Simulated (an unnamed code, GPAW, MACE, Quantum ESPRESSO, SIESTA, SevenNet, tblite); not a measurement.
# Running glassy 80SiO2-20Li2O (mol %) (75 atoms) with Quantum ESPRESSO, part 2 of 2

How do the settings of Quantum ESPRESSO change the result for glassy 80SiO2-20Li2O (mol %) (75 atoms)? A plane-wave run serves as the yardstick.

Program: Quantum ESPRESSO 7.5; the method stands at each step. Banners, paths, timers and routine set-up lines are dropped from the logs unmarked, and long logs keep their key lines alone; longer cuts are marked.

So far. Step 3 (PBE, sssp-1.3.0-efficiency, 60/480 Ry, rmm-davidson): Against the first run (2.7 %), the force difference from the reference is 2.7 %: another solver or mixer reaches the same state. Step 3 (PBE, sssp-1.3.0-efficiency, 60/480 Ry, rmm-davidson): The run ends at a pressure of 7.02 GPa, with forces up to 8.3 eV/Å.

## Step 4: PBE+D3(BJ), sssp-1.3.0-efficiency, 60/480 Ry

Method: Kohn-Sham DFT, PBE+D3(BJ), SSSP efficiency 1.3.0 pseudopotentials, plane waves.

pw.in reads:

```
&control
  calculation = 'scf'
  pseudo_dir = './pseudo'
  outdir = './tmp'
  disk_io = 'none'
  tprnfor = .true.
  tstress = .true.
/
&system
  ibrav = 0
  nat = 75
  ntyp = 3
  ecutwfc = 60
  ecutrho = 480
  nosym = .true.
  occupations = 'smearing'
  smearing = 'fd'
  degauss = 0.003675
  vdw_corr = 'dft-d3'
  dftd3_version = 4
  dftd3_threebody = .false.
/
&electrons
  conv_thr = 3.8e-07
  electron_maxstep = 100
  mixing_beta = 0.4
  mixing_mode = 'plain'
  diagonalization = 'david'
/
ATOMIC_SPECIES
Si 28.085 Si.upf
Li 6.940 Li.upf
O 15.999 O.upf
CELL_PARAMETERS angstrom
9.73665 0.00000 0.00000
0.00000 9.73665 0.00000
0.00000 0.00000 9.73665
ATOMIC_POSITIONS crystal
[... 75 atom lines left out: the same atoms as in the first run ...]
K_POINTS gamma
```

Command:

```console
> OMP_NUM_THREADS=1 mpirun -np 2 pw.x -in pw.in > output.txt
```

Log:

```text
[banner, memory and clock lines left out]
Program PWSCF
     gamma-point specific algorithms are used
     bravais-lattice index     =            0
     lattice parameter (alat)  =      18.3996  a.u.
     unit-cell volume          =    6229.0996 (a.u.)^3
[... lines left out ...]
     number of k points=     1  Fermi-Dirac smearing, width (Ry)=  0.0037
[... lines left out ...]
     total energy              =   -2252.41247721 Ry
[... lines left out ...]
     total energy              =   -2255.96452650 Ry
[... lines left out ...]
     total energy              =   -2256.06025909 Ry
[... lines left out ...]
     total energy              =   -2256.08824080 Ry
[... lines left out ...]
     total energy              =   -2256.08824156 Ry
[... lines left out ...]
     the Fermi energy is     5.8429 ev
!    total energy              =   -2256.08824179 Ry
[... lines left out ...]
     internal energy E=F+TS    =   -2256.08824179 Ry
     The total energy is F=E-TS. E is the sum of the following terms:
     one-electron contribution =   -1028.83615463 Ry
     hartree contribution      =     700.75342481 Ry
     xc contribution           =    -502.47450989 Ry
     ewald contribution        =    -997.29241056 Ry
     DFT-D3 Dispersion         =      -0.83223350 Ry
     one-center paw contrib.   =    -427.40635803 Ry
     convergence has been achieved in  11 iterations
     Forces acting on atoms (cartesian axes, Ry/au):
     atom    1 type  1   force =     0.00759138   -0.07983369   -0.04252011
     atom    2 type  1   force =    -0.12559359   -0.18686965   -0.04589090
     atom    3 type  1   force =     0.10938735   -0.06900909   -0.06833442
[...]
atom   74 type  3   force =     0.02314183   -0.04869893   -0.02313664
     atom   75 type  3   force =    -0.02685048    0.03390468   -0.01456839
     Total force =     0.913006     Total SCF correction =     0.001157
     Computing stress (Cartesian axis) and pressure
          total   stress  (Ry/bohr**3)                   (kbar)     P=       49.10
   0.00027840   0.00000847   0.00007333           40.95        1.25       10.79
   0.00000847   0.00043100   0.00012107            1.25       63.40       17.81
   0.00007333   0.00012107   0.00029194           10.79       17.81       42.95
     Message from routine punch:
     Nothing written, as per user request (disk_io='none')
```

Compared with the plane-wave run:

```yaml
r_m_s_force_component: 1.565 eV/Å
r_m_s_difference_of_force_components: 42.83 meV/Å
longest_difference_of_force_vectors: 217.6 meV/Å
force_difference_over_r_m_s_force: 2.796 %
slope_of_forces_against_the_reference_s: 1.021
correlation_of_force_components: 0.9998
spacing_of_highest_filled_and_lowest_empty_level: 3.359 eV
gap_difference: 0.0121 eV
pressure: 4.91 GPa
pressure_difference: -1.844 GPa
```

Against the first run (2.7 %), the force difference from the reference is 2.8 %; the model has changed, so this is no error of the program alone.

## Step 5: The ladder

Differences are against the plane-wave reference, forces as r.m.s. over components; share is that over the reference's r.m.s. force, slope the least-squares factor from reference forces to these. Total energies of different programs have different zeros and aren't compared.

| run | Δ force, r.m.s. (meV/Å) | share (%) | slope | Δ pressure (GPa) | Δ gap (eV) | cores | CPU time | memory (GiB) |
| --- | --- | --- | --- | --- | --- | --- | --- | --- |
| reference | - | - | - | - | - | 4 | 61 s | 1.1 |
| QE PBE, sssp-1.3.0-efficiency, 60/480 Ry | 41.6 | 2.72 | 1.021 | 0.245 | 0.0121 | 2 | - | - |
| QE PBE, sssp-1.3.0-efficiency, 60/480 Ry, rmm-davidson | 41.7 | 2.72 | 1.021 | 0.265 | 0.0121 | 4 | - | - |
| QE PBE+D3(BJ), sssp-1.3.0-efficiency, 60/480 Ry | 42.8 | 2.80 | 1.021 | -1.84 | 0.0121 | 2 | - | - |

CPU time is summed over cores on a shared host, where runs went side by side, so it is rough. Memory under MPI is the largest rank's times the ranks.

Within one program, basis, potentials and functional, energies share a zero. Each run against its twin at the usual cutoff or grid and solver:

| run | twin | Δ energy (meV/atom) | Δ force, r.m.s. (meV/Å) |
| --- | --- | --- | --- |
| QE PBE, sssp-1.3.0-efficiency, 60/480 Ry, rmm-davidson | sssp-1.3.0-efficiency, 60/480 Ry | 0 | 0.475 |

## Step 6: Summary of results

- nearest in forces: a tie at 2.7 % of 2 runs: QE PBE, sssp-1.3.0-efficiency, 60/480 Ry; QE PBE, sssp-1.3.0-efficiency, 60/480 Ry, rmm-davidson

What this shows: PBE on plane waves or a grid with other potentials, cutoffs or grids differs from the reference by 2.7 % in each run of the r.m.s. force; this holds the reference's own error, so differences of a few per cent don't tell which side is nearer the exact PBE result (QE's 60 Ry are 816 eV, against the reference's 420 eV). Rows with another functional or a dispersion term differ by 2.8 % (QE PBE+D3(BJ), sssp-1.3.0-efficiency, 60/480 Ry), which mixes the change of model with differences of basis and potentials. PBE gaps agree with the reference's 3.35 eV within 0.013 eV. The quench rate of 20 K/ps is many orders above laboratory rates, so the cell is likely richer in defects and strain than a real sample. The network of bonds at the start is that of the classical potential that made the cell, and needn't be the one that DFT or experiment would give. The electronic-structure runs sample only Γ, in a cell whose shortest periodic width is 10 Å.

[Also dropped from logs without a mark: logging warnings of Python, and SIESTA's first energy breakdown and zero terms.]

[Logs are printed without paths, hosts, clocks, repeated set-up lines and the standing remarks that a program may print on its own settings, such as how far it seeks lower states.]

[Hosts, paths, dates, database ids (printed as entryN), source tags and the programs' standing remarks are cut or masked in the printed files.]
